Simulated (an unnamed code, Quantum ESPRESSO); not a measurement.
# Complex bands of SiC, zinc blende type, lattice constant set to 4.314 Å, part 2 of 4

Wanted: the complex band structure of SiC, zinc blende type, lattice constant set to 4.314 Å, as for a tunnel barrier.

Quantum ESPRESSO 7.5; plane-wave DFT, LDA, PseudoDojo norm-conserving pseudopotentials; cross-check by the unnamed code with PAW datasets.

So far. Step 2 (Ground state): The run needed 11 iterations to bring the estimated error under 1e-09 Ry.

## Step 3: Complex bands with pwcond.x

Level of this step: complex band structure by pwcond; plane-wave DFT, LDA, PseudoDojo norm-conserving pseudopotentials (Quantum ESPRESSO).

ikind = 0 solves one period of the crystal for all kz, real and complex, at each energy and k across. ewind and epsproj trim the two-dimensional plane-wave basis; nz1 sets the subslabs.

File cbs.in:

```
&inputcond
  outdir = './out'
  prefixl = 'scf'
  band_file = 'cbs'
  ikind = 0
  ewind = 4.0
  epsproj = 1e-05
  nz1 = 7
  energy0 = 4.93
  denergy = -0.17
/
4
  0.00000000 0.00000000 1.00000000
  0.50000000 0.00000000 1.00000000
  0.50000000 0.50000000 1.00000000
  0.25000000 0.00000000 1.00000000
42
```

Started as:

```bash
$ OMP_NUM_THREADS=1 mpirun -n 2 pwcond.x -in cbs.in > cbs.out
```

What it wrote:

```text
[banner, memory and clock lines left out]
Program PWCOND v.7.5 starts

          URL

     ./out/scf.save/

     IMPORTANT: XC functional enforced from input :
     Exchange-correlation= PW
                           (   1   4   0   0   0   0   0)
     Any further DFT definition will be discarded
     Please, verify this is what you really want

     Reading collected, re-writing distributed wavefunctions

===== INPUT FILE containing the left lead =====

     GEOMETRY:

     lattice parameter (alat)  =       5.7645  a.u.
     the volume                =     270.8988 (a.u.)^3
     the cross section         =      33.2298 (a.u.)^2
     l of the unit cell        =       1.4142 (alat)
     number of atoms/cell      =            4
     number of atomic types    =            2

     crystal axes: (cart. coord. in units of alat)
               a(1) = (  1.0000  0.0000  0.0000 )
               a(2) = (  0.0000  1.0000  0.0000 )
               a(3) = (  0.0000  0.0000  1.4142 )

   Cartesian axes

     site n.     atom                  positions (alat units)
          1        Si     tau(  1)=(  0.0000  0.0000  1.4142  )
          2        C      tau(  2)=(  0.5000  0.0000  0.3536  )
          3        Si     tau(  3)=(  0.5000  0.5000  0.7071  )
          4        C      tau(  4)=(  0.0000  0.5000  1.0607  )

     nr1s                      =           32
     nr2s                      =           32
     nr3s                      =           45
     nr1sx                     =           32
     nr2sx                     =           32
     nr3sx                     =           45
     nr1                       =           32
     nr2                       =           32
     nr3                       =           45
     nr1x                      =           32
     nr2x                      =           32
     nr3x                      =           45

 _______________________________
  Radii of nonlocal spheres:

     type       ibeta     ang. mom.          radius (alat units)
       Si         1         0                    0.2776
       Si         2         0                    0.2828
       Si         3         1                    0.3001
       Si         4         1                    0.3036
       Si         5         2                    0.3313
       Si         6         2                    0.3383
       C          1         0                    0.2064
       C          2         0                    0.2099
       C          3         1                    0.2168
       C          4         1                    0.2203
----- General information -----

----- Complex band structure calculation -----

     nrx                       =           32
     nry                       =           32
     nz1                       =            7

     energy0               =         4.9E+00
     denergy               =        -1.7E-01
     nenergy               =         42
     ecut2d                =         7.4E+01
     ewind                 =         4.0E+00
     epsproj               =         1.0E-05

     number of k_|| points=    4
                       cryst. coord.
        k(    1) = (   0.0000000   0.0000000), wk =   0.2500000
        k(    2) = (   0.5000000   0.0000000), wk =   0.2500000
        k(    3) = (   0.5000000   0.5000000), wk =   0.2500000
        k(    4) = (   0.2500000   0.0000000), wk =   0.2500000
----- Information about left lead -----

     nocros                   =           18
     noins                    =           34
     norb                     =           70
     norbf                    =           70
     nrz                      =           45

      iorb      type   ibeta   ang. mom.   m       position (alat)
        1        1       1        0        1   taunew(   1)=(  0.0000  0.0000  0.0000)
        2        1       2        0        1   taunew(   2)=(  0.0000  0.0000  0.0000)
        3        1       3        1        1   taunew(   3)=(  0.0000  0.0000  0.0000)
        4        1       3        1        2   taunew(   4)=(  0.0000  0.0000  0.0000)
        5        1       3        1        3   taunew(   5)=(  0.0000  0.0000  0.0000)
        6        1       4        1        1   taunew(   6)=(  0.0000  0.0000  0.0000)
        7        1       4        1        2   taunew(   7)=(  0.0000  0.0000  0.0000)
        8        1       4        1        3   taunew(   8)=(  0.0000  0.0000  0.0000)
        9        1       5        2        1   taunew(   9)=(  0.0000  0.0000  0.0000)
       10        1       5        2        2   taunew(  10)=(  0.0000  0.0000  0.0000)
       11        1       5        2        3   taunew(  11)=(  0.0000  0.0000  0.0000)
       12        1       5        2        4   taunew(  12)=(  0.0000  0.0000  0.0000)
       13        1       5        2        5   taunew(  13)=(  0.0000  0.0000  0.0000)
       14        1       6        2        1   taunew(  14)=(  0.0000  0.0000  0.0000)
       15        1       6        2        2   taunew(  15)=(  0.0000  0.0000  0.0000)
       16        1       6        2        3   taunew(  16)=(  0.0000  0.0000  0.0000)
       17        1       6        2        4   taunew(  17)=(  0.0000  0.0000  0.0000)
       18        1       6        2        5   taunew(  18)=(  0.0000  0.0000  0.0000)
       19        2       1        0        1   taunew(  19)=(  0.5000  0.0000  0.3536)
       20        2       2        0        1   taunew(  20)=(  0.5000  0.0000  0.3536)
       21        2       3        1        1   taunew(  21)=(  0.5000  0.0000  0.3536)
       22        2       3        1        2   taunew(  22)=(  0.5000  0.0000  0.3536)
       23        2       3        1        3   taunew(  23)=(  0.5000  0.0000  0.3536)
       24        2       4        1        1   taunew(  24)=(  0.5000  0.0000  0.3536)
       25        2       4        1        2   taunew(  25)=(  0.5000  0.0000  0.3536)
       26        2       4        1        3   taunew(  26)=(  0.5000  0.0000  0.3536)
       27        1       1        0        1   taunew(  27)=(  0.5000  0.5000  0.7071)
       28        1       2        0        1   taunew(  28)=(  0.5000  0.5000  0.7071)
       29        1       3        1        1   taunew(  29)=(  0.5000  0.5000  0.7071)
       30        1       3        1        2   taunew(  30)=(  0.5000  0.5000  0.7071)
       31        1       3        1        3   taunew(  31)=(  0.5000  0.5000  0.7071)
       32        1       4        1        1   taunew(  32)=(  0.5000  0.5000  0.7071)
       33        1       4        1        2   taunew(  33)=(  0.5000  0.5000  0.7071)
       34        1       4        1        3   taunew(  34)=(  0.5000  0.5000  0.7071)
[...]
52        2       4        1        3   taunew(  52)=(  0.0000  0.5000  1.0607)
       53        1       1        0        1   taunew(  53)=(  0.0000  0.0000  1.4142)
       54        1       2        0        1   taunew(  54)=(  0.0000  0.0000  1.4142)
       55        1       3        1        1   taunew(  55)=(  0.0000  0.0000  1.4142)
       56        1       3        1        2   taunew(  56)=(  0.0000  0.0000  1.4142)
       57        1       3        1        3   taunew(  57)=(  0.0000  0.0000  1.4142)
       58        1       4        1        1   taunew(  58)=(  0.0000  0.0000  1.4142)
       59        1       4        1        2   taunew(  59)=(  0.0000  0.0000  1.4142)
       60        1       4        1        3   taunew(  60)=(  0.0000  0.0000  1.4142)
       61        1       5        2        1   taunew(  61)=(  0.0000  0.0000  1.4142)
       62        1       5        2        2   taunew(  62)=(  0.0000  0.0000  1.4142)
       63        1       5        2        3   taunew(  63)=(  0.0000  0.0000  1.4142)
       64        1       5        2        4   taunew(  64)=(  0.0000  0.0000  1.4142)
       65        1       5        2        5   taunew(  65)=(  0.0000  0.0000  1.4142)
       66        1       6        2        1   taunew(  66)=(  0.0000  0.0000  1.4142)
       67        1       6        2        2   taunew(  67)=(  0.0000  0.0000  1.4142)
       68        1       6        2        3   taunew(  68)=(  0.0000  0.0000  1.4142)
       69        1       6        2        4   taunew(  69)=(  0.0000  0.0000  1.4142)
       70        1       6        2        5   taunew(  70)=(  0.0000  0.0000  1.4142)
    k slab    z(k)  z(k+1)     crossing(iorb=1,norb)
    1   0.0000 0.0314 0.0314   1111111111111111110000000000000000000000000000000000000000000000000000
    2   0.0314 0.0629 0.0314   1111111111111111110000000000000000000000000000000000000000000000000000
    3   0.0629 0.0943 0.0314   1111111111111111110000000000000000000000000000000000000000000000000000
    4   0.0943 0.1257 0.0314   1111111111111111110000000000000000000000000000000000000000000000000000
    5   0.1257 0.1571 0.0314   1111111111111111111111111100000000000000000000000000000000000000000000
    6   0.1571 0.1886 0.0314   1111111111111111111111111100000000000000000000000000000000000000000000
    7   0.1886 0.2200 0.0314   1111111111111111111111111100000000000000000000000000000000000000000000
    8   0.2200 0.2514 0.0314   1111111111111111111111111100000000000000000000000000000000000000000000
    9   0.2514 0.2828 0.0314   1111111111111111111111111100000000000000000000000000000000000000000000
   10   0.2828 0.3143 0.0314   0011111111111111111111111100000000000000000000000000000000000000000000
   11   0.3143 0.3457 0.0314   0000000011111111111111111100000000000000000000000000000000000000000000
   12   0.3457 0.3771 0.0314   0000000000000000001111111100000000111111111100000000000000000000000000
   13   0.3771 0.4086 0.0314   0000000000000000001111111100111111111111111100000000000000000000000000
   14   0.4086 0.4400 0.0314   0000000000000000001111111111111111111111111100000000000000000000000000
   15   0.4400 0.4714 0.0314   0000000000000000001111111111111111111111111100000000000000000000000000
   16   0.4714 0.5028 0.0314   0000000000000000001111111111111111111111111100000000000000000000000000
   17   0.5028 0.5343 0.0314   0000000000000000001111111111111111111111111100000000000000000000000000
   18   0.5343 0.5657 0.0314   0000000000000000001111111111111111111111111100000000000000000000000000
   19   0.5657 0.5971 0.0314   0000000000000000000011111111111111111111111100000000000000000000000000
   20   0.5971 0.6285 0.0314   0000000000000000000000000011111111111111111100000000000000000000000000
   21   0.6285 0.6600 0.0314   0000000000000000000000000011111111111111111100000000000000000000000000
   22   0.6600 0.6914 0.0314   0000000000000000000000000011111111111111111100000000000000000000000000
   23   0.6914 0.7228 0.0314   0000000000000000000000000011111111111111111100000000000000000000000000
   24   0.7228 0.7542 0.0314   0000000000000000000000000011111111111111111100000000000000000000000000
   25   0.7542 0.7857 0.0314   0000000000000000000000000011111111111111111100000000000000000000000000
   26   0.7857 0.8171 0.0314   0000000000000000000000000011111111111111111100000000000000000000000000
   27   0.8171 0.8485 0.0314   0000000000000000000000000011111111111111111100111111000000000000000000
   28   0.8485 0.8800 0.0314   0000000000000000000000000011111111111111111111111111000000000000000000
   29   0.8800 0.9114 0.0314   0000000000000000000000000011111111111111111111111111000000000000000000
   30   0.9114 0.9428 0.0314   0000000000000000000000000011111111111111111111111111000000000000000000
   31   0.9428 0.9742 0.0314   0000000000000000000000000011111111111111111111111111000000000000000000
   32   0.9742 1.0057 0.0314   0000000000000000000000000011111111111111111111111111000000000000000000
   33   1.0057 1.0371 0.0314   0000000000000000000000000000111111111111111111111111000000000000000000
   34   1.0371 1.0685 0.0314   0000000000000000000000000000000000111111111111111111000000000000000000
   35   1.0685 1.0999 0.0314   0000000000000000000000000000000000000000000011111111000000001111111111
   36   1.0999 1.1314 0.0314   0000000000000000000000000000000000000000000011111111001111111111111111
   37   1.1314 1.1628 0.0314   0000000000000000000000000000000000000000000011111111111111111111111111
   38   1.1628 1.1942 0.0314   0000000000000000000000000000000000000000000011111111111111111111111111
   39   1.1942 1.2257 0.0314   0000000000000000000000000000000000000000000011111111111111111111111111
   40   1.2257 1.2571 0.0314   0000000000000000000000000000000000000000000011111111111111111111111111
   41   1.2571 1.2885 0.0314   0000000000000000000000000000000000000000000011111111111111111111111111
   42   1.2885 1.3199 0.0314   0000000000000000000000000000000000000000000000000000111111111111111111
   43   1.3199 1.3514 0.0314   0000000000000000000000000000000000000000000000000000111111111111111111
   44   1.3514 1.3828 0.0314   0000000000000000000000000000000000000000000000000000111111111111111111
   45   1.3828 1.4142 0.0314   0000000000000000000000000000000000000000000000000000111111111111111111
 ngper, shell number =          193          29
 ngper, n2d =          193          83
---  E-Ef =    4.9300000  k =    0.0000000   0.0000000
---  ie =          1  ik =          1
 Nchannels of the left tip =            2
 Right moving states:
   k1(2pi/a)   k2(2pi/a)   E-Ef (eV)
   0.2760446   0.0000000   4.9300000
  -0.4097075  -0.0000000   4.9300000
 Left moving states:
   k1(2pi/a)   k2(2pi/a)   E-Ef (eV)
  -0.2760446   0.0000000   4.9300000
   0.4097075  -0.0000000   4.9300000

---  E-Ef =    4.7600000  k =    0.0000000   0.0000000
---  ie =          2  ik =          1
 Nchannels of the left tip =            2
 Right moving states:
   k1(2pi/a)   k2(2pi/a)   E-Ef (eV)
   0.2355401   0.0000000   4.7600000
  -0.4279791  -0.0000000   4.7600000
 Left moving states:
   k1(2pi/a)   k2(2pi/a)   E-Ef (eV)
  -0.2355401   0.0000000   4.7600000
   0.4279791  -0.0000000   4.7600000
[... further energies and points left out ...]
---  E-Ef =   -1.8700000  k =    0.2500000   0.0000000
---  ie =         41  ik =          4
 Nchannels of the left tip =            2
 Right moving states:
   k1(2pi/a)   k2(2pi/a)   E-Ef (eV)
   0.4048958  -0.0000000  -1.8700000
   0.4659738  -0.0000000  -1.8700000
 Left moving states:
   k1(2pi/a)   k2(2pi/a)   E-Ef (eV)
  -0.4048958  -0.0000000  -1.8700000
  -0.4659738   0.0000000  -1.8700000

---  E-Ef =   -2.0400000  k =    0.2500000   0.0000000
---  ie =         42  ik =          4
 Nchannels of the left tip =            2
 Right moving states:
   k1(2pi/a)   k2(2pi/a)   E-Ef (eV)
   0.3526653  -0.0000000  -2.0400000
   0.4470516  -0.0000000  -2.0400000
 Left moving states:
   k1(2pi/a)   k2(2pi/a)   E-Ef (eV)
  -0.3526653   0.0000000  -2.0400000
  -0.4470516   0.0000000  -2.0400000

Note: The following floating-point exceptions are signalling: IEEE_UNDERFLOW_FLAG IEEE_DENORMAL
Note: The following floating-point exceptions are signalling: IEEE_UNDERFLOW_FLAG IEEE_DENORMAL
```

Read from the output:

```
peak of the smallest κ at the zone centre : 0.274 Å⁻¹
energy of the peak at the zone centre     : 0.85 eV
peak of the smallest κ at (1/4, 0)        : 0.396 Å⁻¹
```

K across = (0, 0) in the cell's reciprocal vectors; values within 0.0025 1/Å of each other count once, columns are sorted by size at each energy, a dash where no further value was kept. Table of Im kz of the slowest decaying states by energy, zero at the highest filled level of the SCF mesh:

| energy (eV) | decay 1 (Å⁻¹) | decay 2 (Å⁻¹) | decay 3 (Å⁻¹) |
| --- | --- | --- | --- |
| -2.04 | 0.8 | 1.31 | 2.13 |
| -1.87 | 0.777 | 1.29 | 2.12 |
| -1.70 | 0.753 | 1.28 | 2.11 |
| -1.53 | 0.729 | 1.26 | 2.10 |
| -1.36 | 0.704 | 1.24 | 2.09 |
| -1.02 | 0.654 | 1.21 | 2.07 |
| -0.85 | 0.628 | 1.19 | 2.06 |
| -0.68 | 0.601 | 1.17 | 2.05 |
| -0.51 | 0.573 | 1.15 | 2.04 |
| -0.34 | 0.545 | 1.13 | 2.03 |
| -0.17 | 0.515 | 1.11 | 2.01 |
| 0.00 | 0.483 | 1.08 | 2.00 |
| 0.17 | 0.13 | 0.137 | 0.145 |
| 0.34 | 0.181 | 0.206 | 0.211 |
| 0.68 | 0.249 | 0.289 | 0.293 |
| 0.85 | 0.274 | 0.284 | 0.319 |
| 1.02 | 0.224 | 0.295 | 0.344 |
| 1.19 | 0.142 | 0.314 | 0.365 |
| 1.36 | 0.33 | 0.383 | 0.386 |
| 1.53 | 0.343 | 0.399 | 0.872 |
| 1.70 | 0.355 | 0.412 | 0.845 |
| 1.87 | 0.366 | 0.424 | 0.816 |
| 2.04 | 0.374 | 0.434 | 0.787 |
| 2.21 | 0.382 | 0.442 | 0.757 |
| 2.55 | 0.393 | 0.455 | 0.692 |
| 2.72 | 0.397 | 0.46 | 0.657 |
| 2.89 | 0.4 | 0.463 | 0.621 |
| 3.06 | 0.402 | 0.466 | 0.582 |
| 3.23 | 0.402 | 0.467 | 0.541 |
| 3.40 | 0.402 | 0.468 | 0.496 |
| 3.57 | 0.401 | 0.447 | 0.467 |
| 3.74 | 0.392 | 0.399 | 0.466 |
| 3.91 | 0.328 | 0.396 | 0.464 |
| 4.25 | 0.128 | 0.386 | 0.456 |
| 4.42 | 0.38 | 0.452 | 1.68 |
| 4.59 | 0.372 | 0.446 | 1.66 |
| 4.76 | 0.364 | 0.439 | 1.65 |
| 4.93 | 0.354 | 0.431 | 1.63 |

K across = (0, 0) in the cell's reciprocal vectors. Re kz of states that move upwards against energy, zero at the highest filled level of the SCF mesh:

```
energy (eV)  channel 1 (Å⁻¹)  channel 2 (Å⁻¹)  channel 3 (Å⁻¹)
      -2.04           -0.535            0.699            0.703
      -1.87           -0.705           -0.702           -0.507
      -1.70           -0.655           -0.652           -0.478
      -1.53           -0.606           -0.603           -0.448
      -1.36           -0.558           -0.555           -0.418
      -1.02           -0.463           -0.460           -0.353
      -0.85           -0.415           -0.412           -0.318
      -0.68           -0.365           -0.361           -0.281
      -0.51           -0.313           -0.308           -0.241
      -0.34           -0.255           -0.250           -0.194
      -0.17           -0.186           -0.179           -0.136
       0.00          -0.0826          -0.0668          -0.0176
       0.17                -                -                -
       0.34                -                -                -
       0.68                -                -                -
       0.85                -                -                -
       1.02                -                -                -
       1.19                -                -                -
       1.36           0.0992                -                -
       1.53            0.200                -                -
       1.70            0.265                -                -
       1.87            0.317                -                -
       2.04            0.361                -                -
       2.21            0.402                -                -
       2.55            0.473                -                -
       2.72            0.505                -                -
       2.89            0.536                -                -
       3.06            0.565                -                -
       3.23            0.594                -                -
       3.40            0.622                -                -
       3.57            0.649                -                -
       3.74            0.676                -                -
       3.91            0.702                -                -
       4.25           -0.702                -                -
       4.42           -0.676            0.169                -
       4.59           -0.650            0.271                -
       4.76           -0.623            0.343                -
       4.93           -0.597            0.402                -
```

K across = (1/2, 0) in the cell's reciprocal vectors; values within 0.0025 1/Å of each other count once, columns are sorted by size at each energy, a dash where no further value was kept. Table of Im kz of the slowest decaying states by energy, zero at the highest filled level of the SCF mesh:

```
energy (eV)  decay 1 (Å⁻¹)  decay 2 (Å⁻¹)  decay 3 (Å⁻¹)
      -2.04          0.836           0.84           1.45
      -1.70          0.704           0.71           1.41
      -1.36          0.474          0.489           1.38
      -1.02           0.03          0.041          0.104
      -0.68          0.161          0.164          0.544
      -0.34           0.22          0.656           0.66
       0.00          0.262          0.714          0.717
       0.34          0.294          0.747           0.75
       0.68          0.319          0.767              -
       1.02          0.339          0.777              -
       1.36          0.355          0.781              -
       1.53          0.361          0.781              -
       1.87           0.37          0.777              -
       2.21          0.376          0.768              -
       2.55          0.379          0.757              -
       2.89          0.378          0.742              -
       3.23          0.373          0.724          0.779
       3.57          0.363          0.703           0.72
       3.91          0.349          0.656              -
       4.25          0.329          0.587              -
       4.59          0.301          0.508              -
       4.93          0.263          0.414          0.417
```

(Part 2 of 4 ends here.)

[Logs are printed without paths, hosts, clocks, repeated set-up lines and the standing remarks that a program may print on its own settings, such as how far it seeks lower states.]

[Hosts, paths, dates, database ids (printed as entryN), source tags and the programs' standing remarks are cut or masked in the printed files.]

[Maps of the electrostatic potential energy from the unnamed code leave out the sawtooth potential of an applied field or a dipole correction, so their vacuum need not be flat; planar profiles and work functions include it.]
